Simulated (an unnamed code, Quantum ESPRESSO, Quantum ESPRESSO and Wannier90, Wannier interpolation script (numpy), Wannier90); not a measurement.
# 2H TaSSe monolayer: intrinsic spin Hall effect

Wanted: a Wannier model of 2H TaSSe monolayer with spin–orbit coupling and its spin Hall conductivity.

Main program and level: Quantum ESPRESSO and Wannier90; PBE, plane waves, spinors with spin–orbit coupling; Wannier interpolation.

### 1. Set-up

The cell holds 3 atoms: 1 Ta, 1 S and 1 Se. Its edges and angles: a = 3.599 Å, b = 3.599 Å, c = 16.660 Å, α = 90.0°, β = 90.0°, γ = 120.0°. own sheet built from covalent radii, 13 A of vacuum; start for a relaxation. Vacuum lies along c.

 

### 2. Coarse relaxation

The built sheet is only a guess, so atoms and in-plane cell are relaxed first, cheaply: no spin–orbit coupling and a coarse mesh. The height of the cell is held.

Input file input.yaml:

```yaml
crystal:
  lattice:
    - [3.59905, 0.0, 0.0]
    - [-1.799525, 3.116869, 0.0]
    - [0.0, 0.0, 16.66]
  atoms:
    - { symbol: Ta, position: [0.0, 0.0, 0.50445554] }
    - { symbol: S, position: [0.33333333, 0.66666667, 0.60746809] }
    - { symbol: Se, position: [0.33333333, 0.66666667, 0.38807637] }
kpoints:
  mp_grid: { grid: [6, 6, 1] }
scf:
  occupations: { method: fermi_dirac, width: 0.05 }
  max_iter: 100
hamiltonian:
  xc: pbe
relax:
  adjacent_minimum: "off"
  f_tol: 0.05
  max_steps: 40
  cell: { fix: [c, alpha, beta] }
```

Launch:

```sh
$ dft run input.yaml --threads 4 --pin off --max-ram 10240MiB --backend cpu --events-out ev --progress --plain --runs-dir out
```

Numbers of over 12 decimals in the logs are rounded to 6 here.

The program printed:

```text
Engine: dft, aarch64-unknown-linux-gnu
Pseudopotentials: kind: paw
Pseudopotential: Ta, paw, valence charge 13, recommended cutoff 420 eV (normal), Ta.paw
Pseudopotential: S, paw, valence charge 6, recommended cutoff 420 eV (normal), S.paw
Pseudopotential: Se, paw, valence charge 16, recommended cutoff 420 eV (normal), Se.paw
Functional definition: PBE
  parameter kappa = 0.804
[...]
F+E_penalty+E_count = -16306.21579269 eV   max|allowed force component| = 3.630e-3 eV/Å   (the final SCF, on the basis selected at the relaxed cell)
  cell:  # Å, volume = 167.3918 Å³
    - [3.406154, 0.0, 0]
    - [-1.703077, 2.949816, 0]
    - [0, 0, 16.66]
  atoms:
    - { symbol: Ta, position: [-3.700743401630845e-17, -2.4671622953265837e-17, 0.504380] }
    - { symbol: S, position: [0.333333, 0.666667, 0.594921] }
    - { symbol: Se, position: [0.333333, 0.666667, 0.400699] }
[key lines of the parts left out:]
SCF converged after 7 iterations
Free energy (F): -16306.215793 eV
Fermi energy:    0.381568 eV
P = ⅓ Tr σ = -0.0235 GPa (-0.235 kbar)
```

Run time: 4.4 s. Hardware: 4 threads of Arm Neoverse V2, shared host; peak memory 0.45 GiB; 15 s of CPU time.

Relaxation path:

```tsv
step	energy less that of the first step (eV)	largest force component (eV/Å)	pressure (GPa)	volume (Å³)
1	0.0000	3.0212	-7.03	186.89
2	-0.9378	0.8353	-3.33	181.95
3	-1.1114	0.7231	1.53	164.44
4	-1.1385	0.1398	-0.25	167.55
5	-1.1395	0.0034	-0.02	167.39
6*	-1.1388	0.0036	-0.02	167.39
```

Relaxation steps marked * repeat the geometry before them on a plane-wave basis chosen anew for their cell, so energy and pressure can jump there.

Forces are held to the 6 operations that the run works with; a distortion that breaks them can't arise in this run.

```tsv
cell as run	before	after	change
a (Å)	3.599	3.406	-5.4 %
b (Å)	3.599	3.406	-5.4 %
```

The atoms that moved most (Å, along periodic axes as changes of fractional coordinates times the final cell, across vacuum about the mean position):

```tsv
atom	dx	dy	dz	length
Se3	0.000	0.000	0.210	0.210
S2	0.000	0.000	-0.209	0.209
```

Final coordinates:

```cif
data_structure
_symmetry_space_group_name_H-M 'P 1'
_symmetry_Int_Tables_number 1
_cell_length_a 3.4062
_cell_length_b 3.4062
_cell_length_c 16.6600
_cell_angle_alpha 90.000
_cell_angle_beta 90.000
_cell_angle_gamma 120.000
_cell_volume 167.39
loop_
_atom_site_label
_atom_site_type_symbol
_atom_site_fract_x
_atom_site_fract_y
_atom_site_fract_z
_atom_site_occupancy
Ta1 Ta 0.00000 0.00000 0.50438 1
S2 S 0.33333 0.66667 0.59492 1
Se3 Se 0.33333 0.66667 0.40070 1
```

### 3. Relaxation

A finer mesh and a tighter force limit carry the relaxation on; a new start also renews the basis for the changed cell.

Input file input.yaml:

```yaml
crystal:
  lattice:
    - [3.4061536953, 0.0, 0.0]
    - [-1.7030768476, 2.9498156293, 0.0]
    - [0.0, 0.0, 16.66]
  atoms:
    - { symbol: Ta, position: [0.0, 0.0, 0.5043796817] }
    - { symbol: S, position: [0.3333333333, 0.6666666667, 0.5949209328] }
    - { symbol: Se, position: [0.3333333333, 0.6666666667, 0.4006993855] }
kpoints:
  mp_grid: { grid: [8, 8, 1] }
scf:
  occupations: { method: fermi_dirac, width: 0.05 }
  max_iter: 100
hamiltonian:
  xc: pbe
relax:
  adjacent_minimum: "off"
  f_tol: 0.01
  max_steps: 60
  cell: { fix: [c, alpha, beta] }
```

The program printed:

```text
[...]
Crystal: 3 atoms, lattice volume = 167.392 Å³
Basis set: ecut = 420 eV, 3271 PW (Γ), exchange–correlation on 48×48×240 points (8 copies of the dense FFT grid, shifted against one another)
Bands: 22, of which v1, the nominal top of the filled ones, is band 18 counted from 1 (17 counted from 0)
Symmetry: 6 space group operations
[...]
k-points: 10 of 64 (time reversal used)
[...]
P = ⅓ Tr σ = 0.0002 GPa (0.002 kbar)
--- Relaxed structure (3 steps of the walk, 2 accepted, 1 SCFs on fresh bases) ---
[...]
cell:  # Å, volume = 167.4755 Å³
    - [3.407005, -2.887467087350102e-11, 0]
    - [-1.703503, 2.950553, 0]
    - [0, 0, 16.66]
  atoms:
    - { symbol: Ta, position: [0, -3.700981549826899e-17, 0.504367] }
    - { symbol: S, position: [0.333333, 0.666667, 0.594861] }
    - { symbol: Se, position: [0.333333, 0.666667, 0.400772] }
[key lines of the parts left out:]
SCF converged after 5 iterations
Free energy (F): -16306.209983 eV
Fermi energy:    0.355684 eV
```

Elapsed: 3.1 s, on 4 threads; peak memory 0.43 GiB; 11 s of CPU time.

Little changed from the start: no atom moved by 0.005 Å and no cell edge by 0.1 %.

The relaxations use PAW potentials, the runs below norm-conserving ones.

### 4. Self-consistent run

Without spin–orbit coupling the spin Hall conductivity of a non-magnetic crystal vanishes, so the run uses two-component states. It also sets the energy scale for the windows of the Wannier step.

Input file scf.in:

```
&control
  calculation = 'scf', prefix = 'w', outdir = './tmp', pseudo_dir = './pseudo'
/
&system
  ibrav = 0, nat = 3, ntyp = 3
  ecutwfc = 73
  occupations = 'smearing', smearing = 'fd', degauss = 0.003675
  nbnd = 49
  noncolin = .true., lspinorb = .true.
/
&electrons
  conv_thr = 1e-09, mixing_beta = 0.4, mixing_mode = 'plain', electron_maxstep = 100
/
CELL_PARAMETERS angstrom
 3.40700544 -0.00000000 0.00000000
 -1.70350272 2.95055326 -0.00000000
 0.00000000 0.00000000 16.66000000
ATOMIC_SPECIES
 Ta 1.0 Ta.upf
 S 1.0 S.upf
 Se 1.0 Se.upf
ATOMIC_POSITIONS crystal
 Ta -0.00000000 -0.00000000 0.50436653
 S 0.33333333 0.66666667 0.59486148
 Se 0.33333333 0.66666667 0.40077199
K_POINTS automatic
 7 7 1 0 0 0
```

Launch:

```sh
$ OMP_NUM_THREADS=1 mpirun -n 4 pw.x -nk 4 -in scf.in > scf.out
```

The program printed:

```text
[excerpt: banner, timings and solver notes left out]
Program PWSCF v.7.5 starts
     bravais-lattice index     =            0
     lattice parameter (alat)  =       6.4383  a.u.
     unit-cell volume          =    1130.1807 (a.u.)^3
     number of atoms/cell      =            3
     number of atomic types    =            3
     number of electrons       =        35.00
     number of Kohn-Sham states=           49
     kinetic-energy cutoff     =      73.0000  Ry
     charge density cutoff     =     292.0000  Ry
     scf convergence threshold =      1.0E-09
     mixing beta               =       0.4000
     number of iterations used =            8  plain     mixing
     Exchange-correlation= PBE
                           (   1   4   3   4   0   0   0)
     Non magnetic calculation with spin-orbit
     celldm(1)=   6.438307  celldm(2)=   0.000000  celldm(3)=   0.000000
     celldm(4)=   0.000000  celldm(5)=   0.000000  celldm(6)=   0.000000
     crystal axes: (cart. coord. in units of alat)
               a(1) = (   1.000000  -0.000000   0.000000 )
               a(2) = (  -0.500000   0.866025  -0.000000 )
               a(3) = (   0.000000   0.000000   4.889925 )
     reciprocal axes: (cart. coord. in units 2 pi/alat)
               b(1) = (  1.000000  0.577350 -0.000000 )
               b(2) = (  0.000000  1.154701 -0.000000 )
               b(3) = (  0.000000  0.000000  0.204502 )
     PseudoPot. # 1 for Ta read from file:
     ./pseudo/Ta.upf
     Pseudo is Norm-conserving + core correction, Zval = 13.0
     Generated using ONCVPSP code by D. R. Hamann
     PseudoPot. # 2 for S  read from file:
     ./pseudo/S.upf
     Pseudo is Norm-conserving + core correction, Zval =  6.0
     Generated using ONCVPSP code by D. R. Hamann
     PseudoPot. # 3 for Se read from file:
     ./pseudo/Se.upf
     Pseudo is Norm-conserving + core correction, Zval = 16.0
     Generated using ONCVPSP code by D. R. Hamann
     atomic species   valence    mass     pseudopotential
     Ta               13.00     1.00000     Ta( 1.00)
     S                 6.00     1.00000     S ( 1.00)
     Se               16.00     1.00000     Se( 1.00)
      6 Sym. Ops. (no inversion) found
   Cartesian axes
     site n.     atom                  positions (alat units)
         1        Ta     tau(   1) = (   0.0000000   0.0000000   2.4663143  )
[... cut ...]
   -46.3390 -46.3387 -46.3211 -46.3208 -40.4136 -40.4094 -31.7999 -31.7846
   -31.6840 -31.6833 -12.3128 -12.2372 -11.7717 -11.7626  -4.6118  -4.5869
    -3.6193  -3.5822  -3.4713  -3.4393  -2.5512  -2.4270  -1.7090  -1.5003
    -0.9602  -0.8859   0.2060   0.4362   3.1211   3.2831   3.7724   3.8536
     4.2720   4.4129   5.3513   5.4471   6.9668   7.0097   7.6073   7.6314
     7.9911
          k = 0.1429 0.5774 0.0000 ( 11918 PWs)   bands (ev):
   -67.5112 -67.5112 -47.2559 -47.2557 -47.2183 -47.2183 -46.3695 -46.3693
   -46.3392 -46.3387 -46.3209 -46.3208 -40.4216 -40.4163 -31.8337 -31.8131
   -31.6886 -31.6859 -12.0044 -11.9036 -11.6417 -11.6352  -5.0228  -4.9507
    -4.1048  -4.0775  -3.3049  -3.2215  -2.5762  -2.4550  -1.8387  -1.6157
    -1.1554  -1.1323   0.3929   0.6624   3.2959   3.4887   3.9946   4.4040
     4.8259   4.8876   5.0303   5.1001   5.9913   6.0567   8.3751   8.4001
     8.8389
          k = 0.2857 0.4949 0.0000 ( 11883 PWs)   bands (ev):
   -67.5108 -67.5108 -47.2555 -47.2553 -47.2183 -47.2182 -46.3691 -46.3688
   -46.3392 -46.3385 -46.3208 -46.3207 -40.4246 -40.4169 -31.8309 -31.7943
   -31.7128 -31.7023 -11.9595 -11.8134 -11.6018 -11.5904  -4.5175  -4.4277
    -4.2470  -4.2227  -3.2461  -3.2359  -2.9306  -2.8051  -2.4635  -2.3050
    -1.2362  -1.2072   0.6456   0.9472   2.8806   2.9569   4.1507   4.3800
     4.4958   4.7585   5.6235   5.8039   6.8235   6.8864   7.5559   7.8936
     9.0843
     the Fermi energy is     0.4390 ev
!    total energy              =    -395.17336822 Ry
     estimated scf accuracy    <          8.8E-10 Ry
     smearing contrib. (-TS)   =      -0.00146235 Ry
     internal energy E=F+TS    =    -395.17190587 Ry
     The total energy is F=E-TS. E is the sum of the following terms:
     one-electron contribution =   -1350.81069974 Ry
     hartree contribution      =     672.93719290 Ry
     xc contribution           =     -84.43794284 Ry
     ewald contribution        =     367.13954381 Ry
     convergence has been achieved in  11 iterations
     XML data file, charge density, pseudopotentials, collected wavefunctions
     Called by init_run:
     Called by electrons:
     Called by c_bands:
     Called by *egterg:
     Called by h_psi:
     General routines
     Parallel routines
=------------------------------------------------------------------------------=
   JOB DONE.
=------------------------------------------------------------------------------=
=------------------------------------------------------------------------------=
   JOB DONE.
=------------------------------------------------------------------------------=
```

This step gave:

```
Fermi energy : 0.439 eV
```

The run, held to time reversal, converged; its Fermi energy lies at 0.44 eV on this program's zero.

### 5. Reference path

A path that lies mostly off the mesh serves as the test of the interpolation.

Input file bands.in:

```
&control
  calculation = 'bands', prefix = 'w', outdir = './tmp', pseudo_dir = './pseudo', verbosity = 'low'
/
&system
  ibrav = 0, nat = 3, ntyp = 3
  ecutwfc = 73
  occupations = 'smearing', smearing = 'fd', degauss = 0.003675
  nbnd = 49
  noncolin = .true., lspinorb = .true.
/
&electrons
  conv_thr = 1e-09, mixing_beta = 0.4, mixing_mode = 'plain', electron_maxstep = 100, diago_full_acc = .true.
/
CELL_PARAMETERS angstrom
 3.40700544 -0.00000000 0.00000000
 -1.70350272 2.95055326 -0.00000000
 0.00000000 0.00000000 16.66000000
ATOMIC_SPECIES
 Ta 1.0 Ta.upf
 S 1.0 S.upf
 Se 1.0 Se.upf
ATOMIC_POSITIONS crystal
 Ta -0.00000000 -0.00000000 0.50436653
 S 0.33333333 0.66666667 0.59486148
 Se 0.33333333 0.66666667 0.40077199
K_POINTS crystal_b
4
 0.00000000 0.00000000 0.00000000 10
 0.50000000 0.00000000 0.00000000 10
 0.33333333 0.33333333 0.00000000 10
 0.00000000 0.00000000 0.00000000 10
```

Launch:

```sh
$ OMP_NUM_THREADS=1 mpirun -n 4 pw.x -nk 4 -in bands.in > bands.out
```

The program printed:

```text
[excerpt: banner, timings and solver notes left out]
[banner, memory and clock lines left out]
     bravais-lattice index     =            0
     lattice parameter (alat)  =       6.4383  a.u.
     unit-cell volume          =    1130.1807 (a.u.)^3
     number of atoms/cell      =            3
     number of atomic types    =            3
     number of electrons       =        35.00
     number of Kohn-Sham states=           49
     kinetic-energy cutoff     =      73.0000  Ry
     charge density cutoff     =     292.0000  Ry
     Exchange-correlation= PBE
[...]
-67.5212 -67.5212 -47.2569 -47.2569 -47.2187 -47.2187 -46.3710 -46.3710
   -46.3386 -46.3386 -46.3216 -46.3216 -40.3728 -40.3728 -31.6919 -31.6919
   -31.5987 -31.5987 -13.6261 -13.6261 -12.2714 -12.2714  -5.0807  -5.0807
    -2.1061  -2.1061  -2.0186  -2.0186  -1.2552  -1.2552  -0.5932  -0.5932
    -0.4033  -0.4033   1.3588   1.3588   3.4766   3.4766   3.5735   3.5735
     3.7773   3.7773   3.8544   3.8544   4.6487   4.6487   5.7322   5.7322
     5.8960
     XML data file, pseudopotentials, collected wavefunctions
```

### 6. States on the Wannier mesh

This interface needs every point of a uniform mesh, without symmetry, and many empty states for the outer window.

Input file nscf.in:

```
&control
  calculation = 'nscf', prefix = 'w', outdir = './tmp', pseudo_dir = './pseudo', verbosity = 'low'
/
&system
  ibrav = 0, nat = 3, ntyp = 3
  ecutwfc = 73
  occupations = 'smearing', smearing = 'fd', degauss = 0.003675
  nbnd = 112
  noncolin = .true., lspinorb = .true.
  nosym = .true., noinv = .true.
/
&electrons
  conv_thr = 1e-09, mixing_beta = 0.4, mixing_mode = 'plain', electron_maxstep = 100, diago_full_acc = .true.
/
CELL_PARAMETERS angstrom
 3.40700544 -0.00000000 0.00000000
 -1.70350272 2.95055326 -0.00000000
 0.00000000 0.00000000 16.66000000
ATOMIC_SPECIES
 Ta 1.0 Ta.upf
 S 1.0 S.upf
 Se 1.0 Se.upf
ATOMIC_POSITIONS crystal
 Ta -0.00000000 -0.00000000 0.50436653
 S 0.33333333 0.66666667 0.59486148
 Se 0.33333333 0.66666667 0.40077199
K_POINTS crystal
25
 0.0000000000 0.0000000000 0.0000000000 0.04000000
 0.0000000000 0.2000000000 0.0000000000 0.04000000
 0.0000000000 0.4000000000 0.0000000000 0.04000000
 ... (the rest of the uniform mesh)
```

Launch:

```sh
$ OMP_NUM_THREADS=1 mpirun -n 4 pw.x -nk 4 -in nscf.in > nscf.out
```

The program printed:

```text
[excerpt: banner, timings and solver notes left out]
[banner, memory and clock lines left out]
     bravais-lattice index     =            0
     lattice parameter (alat)  =       6.4383  a.u.
     unit-cell volume          =    1130.1807 (a.u.)^3
     number of atoms/cell      =            3
     number of atomic types    =            3
     number of electrons       =        35.00
     number of Kohn-Sham states=          112
     kinetic-energy cutoff     =      73.0000  Ry
     charge density cutoff     =     292.0000  Ry
[...]
14.4478  14.4625  14.8162  14.8230  14.9027  14.9176  15.4252  15.4325
    15.7686  15.7987  15.8583  15.8591  16.3924  16.4101  16.7602  16.7908
    17.7461  17.7569  17.9209  17.9983  18.3660  18.3704  18.9377  18.9627
    19.1865  19.2221  19.9649  20.0014  20.1312  20.1328  20.3232  20.4092
    21.0865  21.1364  21.3089  21.3529  21.7135  21.7914  22.3371  22.3480
     the Fermi energy is     0.5272 ev
     (compare with:     0.4390 eV, computed in scf)
     XML data file, pseudopotentials, collected wavefunctions
```

### 7. The interface to Wannier90

Overlaps between neighbouring points give spreads and the position operator; the spin matrices serve the spin current.

Input file pw2wan.in:

```
&inputpp
  outdir = './tmp', prefix = 'w', seedname = 'w'
  write_mmn = .true., write_amn = .true., write_spn = .true., spn_formatted = .true.
/
```

Launch:

```sh
$ OMP_NUM_THREADS=1 mpirun -n 4 pw2wannier90.x -in pw2wan.in > pw2wannier90.out
```

The program printed:

```text
[excerpt: banner, timings and solver notes left out]
[banner, memory and clock lines left out]
     Reading nscf_save data
     ./tmp/w.save/
     IMPORTANT: XC functional enforced from input :
     Exchange-correlation= PBE
                           (   1   4   3   4   0   0   0)
     Any further DFT definition will be discarded
     Please, verify this is what you really want
     Reading collected, re-writing distributed wavefunctions
      Spin CASE ( non-collinear )
  Wannier mode is: standalone
  -----------------
  *** Reading nnkp
  -----------------
[...]
0.000000    0.000000    2.466331  2  1  1    1.000000
[... cut ...]
  *** Compute  A projections
  Number of local k points =       25
  AMN calculated
  ---------------
  *** Compute  M
  ---------------
  Number of local k points =       25
  MMN calculated
  ------------------
  *** Compute  Spin
  ------------------
  Number of local k points =       25
  SPIN calculated
  *** Orbital terms are not computed
  *** SHC terms are not computed
  ----------------
  *** Write bands
  ----------------
  *** Plot info is not printed
  *** Parity info is not printed
  ------------
  *** Stop pp
  ------------
     Internal routines:
     Internal routines:
```

(Part 1 of 3 ends here.)

[Logs and program files are shortened in this print: banners, set-up blocks, solver, clock and traceback lines can be left out without a mark of their own.]

[Logs are printed without paths, hosts, clocks, repeated set-up lines and the standing remarks that a program may print on its own settings, such as how far it seeks lower states.]

[Hosts, paths, dates, database ids (printed as entryN), source tags and the programs' standing remarks are cut or masked in the printed files.]

[Where a cell is said to come from a database of computed structures, the database is the Materials Project.]

[Lattice constants of own cells that a recipe calls measured were typed without a cited source.]
